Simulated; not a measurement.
# free-standing square Cr monolayer, spacing 2.56 A: which magnetic order is lowest

Does free-standing square Cr monolayer, spacing 2.56 A prefer parallel or opposed moments?

Main program and level: unnamed code; PBE; plane-wave spin-polarised DFT, collinear, PAW, self-consistent single point; PAW set soft_1.

### 1. Set-up

The cell holds 1 atom: 1 Cr. Cell: a = 2.560 Å, b = 2.560 Å, c = 14.000 Å, α = 90.0°, β = 90.0°, γ = 90.0°. model lattice. Vacuum lies along c.

### 2. Order 1, typed as ferro +

A self-consistent run from these starting moments shows which magnetic state they lead to.

All moments start parallel, the simplest order.

Input file input.yaml:

```yaml
crystal:
  lattice:
    - [2.56, 0.0, 0.0]
    - [0.0, 2.56, 0.0]
    - [0.0, 0.0, 14.0]
  atoms:
    - { symbol: Cr, position: [0.0, 0.0, 0.5], spin: 2.5 }
magnetization:
  spin_polarized: true
kpoints:
  mp_grid: { grid: [14, 14, 1] }
hamiltonian:
  xc: pbe
  pseudopotentials: { kind: paw, paw: { folder: soft_1 } }
scf:
  occupations: { method: fermi_dirac, width: 0.1 }
  lower_state_search: "off"
checkpoint:
  write: ground.run
  compress: false
  write_wavefunctions: false
  write_every: 100000
```

On the command line:

```bash
$ dft run input.yaml --threads 4 --pin off --max-ram 8192MiB --backend cpu --events-out ev --progress --plain --runs-dir out
```

Numbers of over 12 decimals in the logs are rounded to 6 here.

Output:

```text
Engine: dft, aarch64-unknown-linux-gnu
Pseudopotentials: kind: paw
Pseudopotential: Cr, paw, valence charge 14, recommended cutoff 420 eV (normal), soft_1/Cr.paw
Functional definition: PBE
  parameter kappa = 0.804
  parameter beta = 0.066725
  exchange = pbe_x(kappa = kappa, mu = beta*pi^2/3)
  correlation = pbe_c(beta = beta)
Crystal: 1 atoms, lattice volume = 91.750 Å³
Basis set: ecut = 420 eV, 1795 PW (Γ)
Bands: 13, of which v1, the nominal top of the filled ones, is band 7 counted from 1 (6 counted from 0)
Symmetry: 16 space group operations
Space group: P4/mmm (ITA 123), of the structure as read, at distance tolerance 4.5e-5 Å
Magnetic group: BNS 123.339 (UNI 999), of the structure as read, at distance tolerance 4.5e-5 Å
k-points: 36 of 196
Non-local potential: Cr, projectors of the file, l = 0: 3, l = 1: 2, l = 2: 3, l = 3: 1
PAW form: soft (Blöchl's): semilocal exchange-correlation on the pseudo side does not see the compensation charge
PAW one-centre angular grid: Cr, 590 points (default); XC on 64 Gauss nodes
Initial density: superposition of atomic densities (neutral atoms: chi_scale 0, normalization atom)
Starting moments: Σ|m| = 2.5 μB on 1 of 1 site
Initial wavefunctions: pseudopotential atomic-orbital guess
Functional: x = pbe(κ = 0.804, μ = 0.219515), c = pbe(β = 0.066725)
SCF iter   1: F=—  HF=-3375.239417 eV  |F-HF|=—  |Δ(HF+E_count)|=         —  Δρ=6.21e-2 (↑6.21e-2 ↓1.67e-2)  dr2=3.92e0  dr2_m=8.17e-1  M=2.101 μB ∫|m|=2.103 μB  β_m=0.30  ethr=3.10e-3  ⟨swp⟩=5.3  Hψ=5083  notcnv=0
preconditioner: auto → LDOS  [metal: Δε(μ)=0.001 eV  Ē_g=5.453 eV  σ=0.100 eV  W_gap=0.00  n_scr=8 (ndim 8)  ℏωp=9.5 eV  f_vac=0.658  D(μ)=3.46/eV (n_scr^D=22)]
spin=Collinear: LDOS preconditioning applied to the charge; magnetization (m = ρ↑ − ρ↓) channel mixes plain (no charge-response kernel on spin).
SCF iter   2: F=—  HF=-3374.742755 eV  |F-HF|=—  |Δ(HF+E_count)|=   4.97e-1  Δρ=2.10e-2 (↑2.10e-2 ↓1.30e-2)  dr2=5.31e-1  dr2_m=1.44e-1  M=2.472 μB ∫|m|=2.474 μB  β_m=0.30  ethr=3.10e-3  ⟨swp⟩=2.8  Hψ=2395  notcnv=0  defer=7
SCF iter   3: F=—  HF=-3374.725407 eV  |F-HF|=—  |Δ(HF+E_count)|=   1.73e-2  Δρ=9.84e-3 (↑9.42e-3 ↓9.84e-3)  dr2=6.20e-2  dr2_m=6.09e-2  M=2.663 μB ∫|m|=2.665 μB  β_m=1.00  ethr=3.10e-3  ⟨swp⟩=2.7  Hψ=1412  notcnv=0  defer=7
SCF iter   4: F=—  HF=-3374.836087 eV  |F-HF|=—  |Δ(HF+E_count)|=   1.11e-1  Δρ=6.81e-3 (↑6.81e-3 ↓5.65e-3)  dr2=6.35e-3  dr2_m=3.04e-2  M=2.901 μB ∫|m|=2.904 μB  β_m=1.00  ethr=4.43e-4  ⟨swp⟩=2.0  Hψ=2073  notcnv=0  defer=4
SCF iter   5: F=—  HF=-3374.853966 eV  |F-HF|=—  |Δ(HF+E_count)|=   1.79e-2  Δρ=4.68e-3 (↑4.68e-3 ↓3.74e-3)  dr2=3.18e-3  dr2_m=1.42e-2  M=3.054 μB ∫|m|=3.058 μB  β_m=1.00  ethr=4.54e-5  ⟨swp⟩=2.3  Hψ=1820  notcnv=0  defer=4
SCF iter   6: F=—  HF=-3374.868190 eV  |F-HF|=—  |Δ(HF+E_count)|=   1.42e-2  Δρ=3.62e-3 (↑3.62e-3 ↓2.87e-3)  dr2=2.00e-3  dr2_m=8.68e-3  M=3.170 μB ∫|m|=3.174 μB  β_m=1.00  ethr=2.27e-5  ⟨swp⟩=2.7  Hψ=1772  notcnv=0  defer=4
SCF iter   7: F=—  HF=-3374.880803 eV  |F-HF|=—  |Δ(HF+E_count)|=   1.26e-2  Δρ=3.18e-3 (↑3.18e-3 ↓2.42e-3)  dr2=1.42e-3  dr2_m=6.51e-3  M=3.268 μB ∫|m|=3.273 μB  β_m=1.00  ethr=1.43e-5  ⟨swp⟩=2.8  Hψ=1646  notcnv=0  defer=4
SCF iter   8: F=—  HF=-3374.891873 eV  |F-HF|=—  |Δ(HF+E_count)|=   1.11e-2  Δρ=2.17e-3 (↑1.69e-3 ↓2.17e-3)  dr2=3.04e-4  dr2_m=3.09e-3  M=3.345 μB ∫|m|=3.349 μB  β_m=0.30  ethr=1.02e-5  ⟨swp⟩=2.3  Hψ=1710  notcnv=0  defer=4
Mixer restart at iter 8: flushing history
spin-set hold released at iteration 8 (site moments contracting): the magnetisation degrees of freedom join the quasi-Newton model from the next iteration; the mixer history was flushed
SCF iter   9: F=—  HF=-3374.905114 eV  |F-HF|=—  |Δ(HF+E_count)|=   1.32e-2  Δρ=3.33e-3 (↑3.33e-3 ↓2.76e-3)  dr2=4.14e-4  dr2_m=7.75e-3  M=3.395 μB ∫|m|=3.399 μB  β_m=0.65  ethr=2.17e-6  ⟨swp⟩=2.0  Hψ=1414  notcnv=0  defer=4
[...]
SCF iter  11: F=—  HF=-3374.925990 eV  |F-HF|=—  |Δ(HF+E_count)|=   4.92e-3  Δρ=2.34e-3 (↑2.34e-3 ↓2.12e-3)  dr2=1.94e-4  dr2_m=4.13e-3  M=3.568 μB ∫|m|=3.573 μB  β_m=0.18  ethr=2.17e-6  ⟨swp⟩=2.1  Hψ=1719  notcnv=0  defer=5
SCF iter  12: F=—  HF=-3374.933514 eV  |F-HF|=—  |Δ(HF+E_count)|=   7.52e-3  Δρ=1.82e-3 (↑8.81e-4 ↓1.82e-3)  dr2=1.22e-3  dr2_m=1.22e-3  M=3.638 μB ∫|m|=3.643 μB  β_m=0.71  ethr=1.39e-6  ⟨swp⟩=2.3  Hψ=1876  notcnv=0  defer=5
SCF iter  13: F=—  HF=-3374.933807 eV  |F-HF|=—  |Δ(HF+E_count)|=   2.93e-4  Δρ=3.18e-3 (↑3.18e-3 ↓2.71e-3)  dr2=1.52e-3  dr2_m=6.94e-3  M=3.818 μB ∫|m|=3.824 μB  β_m=0.79  ethr=1.39e-6  ⟨swp⟩=2.6  Hψ=1970  notcnv=0  defer=5  recentre
SCF iter  14: F=—  HF=-3374.937050 eV  |F-HF|=—  |Δ(HF+E_count)|=   3.24e-3  Δρ=8.36e-4 (↑4.22e-4 ↓8.36e-4)  dr2=4.07e-4  dr2_m=2.24e-4  M=3.717 μB ∫|m|=3.723 μB  β_m=0.90  ethr=1.39e-6  ⟨swp⟩=2.4  Hψ=1931  notcnv=0  defer=11
SCF iter  15: F=—  HF=-3374.937614 eV  |F-HF|=—  |Δ(HF+E_count)|=   5.64e-4  Δρ=4.92e-4 (↑3.58e-4 ↓4.92e-4)  dr2=1.61e-5  dr2_m=1.49e-4  M=3.750 μB ∫|m|=3.756 μB  β_m=0.90  ethr=1.39e-6  ⟨swp⟩=2.5  Hψ=1583  notcnv=0  defer=11
SCF iter  16: F=—  HF=-3374.937757 eV  |F-HF|=—  |Δ(HF+E_count)|=   1.43e-4  Δρ=1.56e-4 (↑1.56e-4 ↓8.27e-5)  dr2=7.00e-6  dr2_m=1.13e-5  M=3.776 μB ∫|m|=3.782 μB  β_m=0.88  ethr=1.15e-7  ⟨swp⟩=2.3  Hψ=1532  notcnv=0  defer=11
SCF iter  17: F=—  HF=-3374.937762 eV  |F-HF|=—  |Δ(HF+E_count)|=   5.38e-6  Δρ=1.55e-5 (↑1.55e-5 ↓9.44e-6)  dr2=2.32e-8  dr2_m=1.25e-7  M=3.775 μB ∫|m|=3.781 μB  β_m=0.94  ethr=7.14e-10  ⟨swp⟩=1.8  Hψ=2876  notcnv=0
iter 18 met the thresholds in force, and the SCF goes on: an eigenvalue changes by 0.71 meV, over its tolerance of 0.50 meV (output.eigenvalues, Limitations)
SCF iter  18: F=-3374.937762 eV  HF=-3374.937762 eV  |F-HF|=1.06e-8  |Δ(HF+E_count)|=   1.72e-7  Δρ=5.30e-6 (↑5.30e-6 ↓3.63e-6)  dr2=2.38e-9  dr2_m=1.54e-8  M=3.774 μB ∫|m|=3.780 μB  β_m=0.97  ethr=1.66e-10  ⟨swp⟩=2.7  Hψ=1792  notcnv=0
SCF iter  19: F=-3374.937762 eV  HF=-3374.937762 eV  |F-HF|=9.09e-11  |Δ(HF+E_count)|=   1.73e-8  Δρ=5.33e-7 (↑5.33e-7 ↓2.76e-7)  dr2=1.28e-10  dr2_m=9.62e-11  M=3.774 μB ∫|m|=3.780 μB  ethr=1.70e-11  ⟨swp⟩=1.0  Hψ=2787  notcnv=0
SCF 1 converged in 19 iterations: F = -3374.937762 eV  dr2 = 1.28e-10
  greatest PAW one-centre occupation: 1.000 electrons in one spin orbital (limit 2), on the Cr atom at site 0 (counted from 0), in its partial waves of l = 0
SCF converged after 19 iterations
an eigenvalue changed by more than its tolerance at an iteration that met the thresholds in force, so the SCF went on 1 time: the last check found none over its tolerance
Magnetization: 3.7743 μB (8.8871 up, 5.1129 down)
Absolute magnetization: 3.7803 μB (∫|ρ↑−ρ↓|, with the PAW one-centre terms)
Spin contamination: 0.0103 ħ² per cell (⟨S²⟩ above its minimum at these occupations)
Per-site moments (μB) at R_I (Å): [(3.107837, 1.056)]
Free energy (F): -3374.937762 eV
Harris-Foulkes:  -3374.937762 eV  (|F-HF|=9.09e-11)
Internal energy: -3374.875300 eV  (E = F + TS)
E sigma→0 (E₀):  -3374.906531 eV
Entropy (-TS):   -0.062462 eV (-62.462 meV/atom)
Fermi energy:    -0.783502 eV
--- Per-component energies (eV) ---
  E_band       = -416.613691
  E_kinetic    = 299.417958
  E_local      = -6444.850837  (includes V_loc(G=0)·N_el)
  E_nonlocal   = 50.687911
  E_hartree    = 3050.252388
  E_xc         = -112.125521
  E_vxc        = -142.339518  (∫ρ·V_xc dr)
  E_paw        = -1225.144665  (= ΣΔE_a)
  E_vpaw       = -280.034407  (= ΣTr[D̂ρ^β])
  E_aug_tail   = 0.000832  (compensation charges beyond the density's cutoff)
  E_ewald      = 1006.886635
  E_smearing   = -0.062462  (= −TS)
  E_closure    = 0.000000  (closes the sum)
  Σ components = -3374.937762   (vs F -3374.937762, Δ=0.00e0)
```

Run time: 4.8 s. Hardware: 4 threads of Arm Neoverse N1, shared host; peak memory 0.34 GiB.

In the SCF lines HF is the Harris–Foulkes energy and dr2 the Hartree energy of the density residual, in eV; the loop may stop once dr2 is under the threshold and the program's other checks hold. Hψ counts applications of the Hamiltonian.

Site moment by atom:

```csv
atom,site moment (μB)
Cr1,3.11
```

The run ends ferromagnetic, with moments up to 3.11 μB.

### 3. Start 2: antiferro q=(1/2,1/2,0) +−

Wavevectors q are in fractions of the reciprocal vectors of the first cell as typed.

Opposed moments come next; the k mesh has the same density, so that energies compare.

This order needs a doubled cell of 2 atoms.

input.yaml, the sections that differ from step 2:

```yaml
crystal:
  lattice:
    - [5.12, 0.0, 0.0]
    - [2.56, 2.56, 0.0]
    - [0.0, 0.0, 14.0]
  atoms:
    - { symbol: Cr, position: [0.0, 0.0, 0.5], spin: 2.5 }
    - { symbol: Cr, position: [0.5, 0.0, 0.5], spin: -2.5 }
kpoints:
  mp_grid: { grid: [7, 14, 1] }
# magnetization, hamiltonian, scf, checkpoint: as in step 2
```

Output:

```text
[...]
Crystal: 2 atoms, lattice volume = 183.501 Å³
Basis set: ecut = 420 eV, 3559 PW (Γ)
Bands: 21, of which v1, the nominal top of the filled ones, is band 14 counted from 1 (13 counted from 0)
[... 1 set-up line as in the run before ...]
[...]
k-points: 20 of 98
[...]
Starting moments: Σ|m| = 5 μB on 2 of 2 sites
Starting magnetic order: antiferromagnet; a translation exchanges its spin sublattices: spin-degenerate at every k-point
[...]
SCF iter   1: F=—  HF=-6751.492935 eV  |F-HF|=—  |Δ(HF+E_count)|=         —  Δρ=3.12e-2 (↑3.12e-2 ↓3.12e-2)  dr2=5.47e0  dr2_m=3.34e-1  M=0.000 μB ∫|m|=5.162 μB  β_m=1.00  ethr=3.10e-3  ⟨swp⟩=6.2  Hψ=2035  notcnv=0
[...]
SCF iter  12: F=-6751.391174 eV  HF=-6751.391174 eV  |F-HF|=3.35e-10  |Δ(HF+E_count)|=   4.27e-6  Δρ=3.60e-7 (↑3.60e-7 ↓3.56e-7)  dr2=5.59e-11  dr2_m=1.90e-10  M=0.000 μB ∫|m|=7.474 μB  ethr=2.33e-10  ⟨swp⟩=1.0  Hψ=1267  notcnv=0
SCF 1 converged in 12 iterations: F = -6751.391174 eV  dr2 = 5.59e-11
[...]
SCF converged after 12 iterations
[...]
Magnetization: 0.0000 μB (14.0000 up, 14.0000 down)
Absolute magnetization: 7.4744 μB (∫|ρ↑−ρ↓|, with the PAW one-centre terms)
[...]
Per-site moments (μB) at R_I (Å): [(3.326256, 1.056), (-3.326256, 1.056)]
Free energy (F): -6751.391174 eV
[...]
Internal energy: -6751.366672 eV  (E = F + TS)
E sigma→0 (E₀):  -6751.378923 eV
Entropy (-TS):   -0.024503 eV (-12.251 meV/atom)
Fermi energy:    -1.105425 eV
[...]
```

It took 2.9 s on 4 threads; peak memory 0.5 GiB; 10 s of CPU time.

Site moment by atom:

```csv
atom,site moment (μB)
Cr1,3.33
Cr2,-3.33
```

The run ends antiferromagnetic, with moments up to 3.33 μB, 758 meV an atom below the first run in free energy.

### 4. Run 3 (antiferro q=(0,1/2,0) +−)

A self-consistent run from these starting moments shows which magnetic state they lead to.

The cell is doubled to 2 atoms to hold this order.

This run holds the same structure in another cell (a 5.120 → 2.560 Å, b 3.620 → 5.120 Å, γ 45.0 → 90.0°).

input.yaml, the sections that differ from step 3:

```yaml
crystal:
  lattice:
    - [2.56, 0.0, 0.0]
    - [0.0, 5.12, 0.0]
    - [0.0, 0.0, 14.0]
  atoms:
    - { symbol: Cr, position: [0.0, 0.0, 0.5], spin: 2.5 }
    - { symbol: Cr, position: [0.0, 0.5, 0.5], spin: -2.5 }
kpoints:
  mp_grid: { grid: [14, 7, 1] }
# magnetization, hamiltonian, scf, checkpoint: as in step 3
```

Output:

```text
[...]
Crystal: 2 atoms, lattice volume = 183.501 Å³
Basis set: ecut = 420 eV, 3595 PW (Γ)
Bands: 21, of which v1, the nominal top of the filled ones, is band 14 counted from 1 (13 counted from 0)
Symmetry: 8 space group operations
[...]
k-points: 32 of 98
[...]
Starting moments: Σ|m| = 5 μB on 2 of 2 sites
[...]
SCF converged after 12 iterations
Magnetization: 0.0000 μB (14.0000 up, 14.0000 down)
Absolute magnetization: 8.0592 μB (∫|ρ↑−ρ↓|, with the PAW one-centre terms)
[...]
Per-site moments (μB) at R_I (Å): [(3.388561, 1.056), (-3.388561, 1.056)]
Free energy (F): -6750.851071 eV
[...]
Internal energy: -6750.782742 eV  (E = F + TS)
E sigma→0 (E₀):  -6750.816906 eV
Entropy (-TS):   -0.068329 eV (-34.165 meV/atom)
Fermi energy:    -0.987756 eV
[...]
```

The job ended after 4.2 s (4 threads; peak memory 0.5 GiB; 16 s of CPU time).

Site moment by atom:

```csv
atom,site moment (μB)
Cr1,3.39
Cr2,-3.39
```

The run ends antiferromagnetic, with moments up to 3.39 μB, 488 meV an atom below the first run in free energy.

### 5. Ranking

Lowest of the starts tried; no proof of the ground state. Ranking, by row:

```csv
typed order,final state,order kept,energy over the lowest (meV an atom),energy (meV a magnetic atom),largest moment (μB),net moment (μB a cell),atoms
"antiferro q=(1/2,1/2,0) +-",antiferromagnetic,yes,0,0,3.326,0,2
"antiferro q=(0,1/2,0) +-",antiferromagnetic,yes,270.1,270.1,3.389,0,2
ferro +,ferromagnetic,yes,757.8,757.8,3.108,3.774,1
```

### 6. Do the couplings give these energies?

Couplings from a run on the lowest state (constrained moments), the nearest shells, then any above a tenth of the largest J:

```csv
pair,distance (Å),mean J (meV),range within the shell (meV)
Cr–Cr,2.56,-75.0,0
Cr–Cr,3.62,-12.8,0
```

With E = −Σ J e·e over ordered pairs, summed pair by pair out to 5.12 Å, the orders cost (meV a magnetic atom):

```csv
typed order,self-consistent,from the couplings
"antiferro q=(1/2,1/2,0) +-",0.0,0.0
"antiferro q=(0,1/2,0) +-",270.1,197.7
ferro +,757.8,600.1
```

### 7. Results

| Item | Value |
| --- | --- |
| lowest state found | antiferromagnetic (typed antiferro q=(1/2,1/2,0) +−) |
| largest site moment in that state | 3.33 μB |
| net moment a cell in that state | 0 μB |
| next state | antiferromagnetic, 270 meV a magnetic atom higher |

What this shows: Of the runs that finished, the antiferromagnetic state from the start «antiferro q=(1/2,1/2,0) +−» lies lowest, with moments up to 3.33 μB, 270 meV a magnetic atom below the next, another antiferromagnetic state. The couplings rank the orders as the self-consistent runs do; the largest miss is 158 meV, on an order at 758 meV.

**Limits.** Only free energies at a smearing of 0.1 eV are compared; with states at the Fermi level the differences shift at zero width. Only 3 distinct collinear end states were compared; further patterns, canted and longer-period orders are not in the ranking. The program's own search for lower states was off in the run that this rests on.

[Logs and program files are shortened in this print: banners, set-up blocks, solver, clock and traceback lines can be left out without a mark of their own.]

[Logs are printed without paths, hosts, clocks, repeated set-up lines and the standing remarks that a program may print on its own settings, such as how far it seeks lower states.]

[Hosts, paths, dates, database ids (printed as entryN), source tags and the programs' standing remarks are cut or masked in the printed files.]

[Where a cell is said to come from a database of computed structures, the database is the Materials Project.]
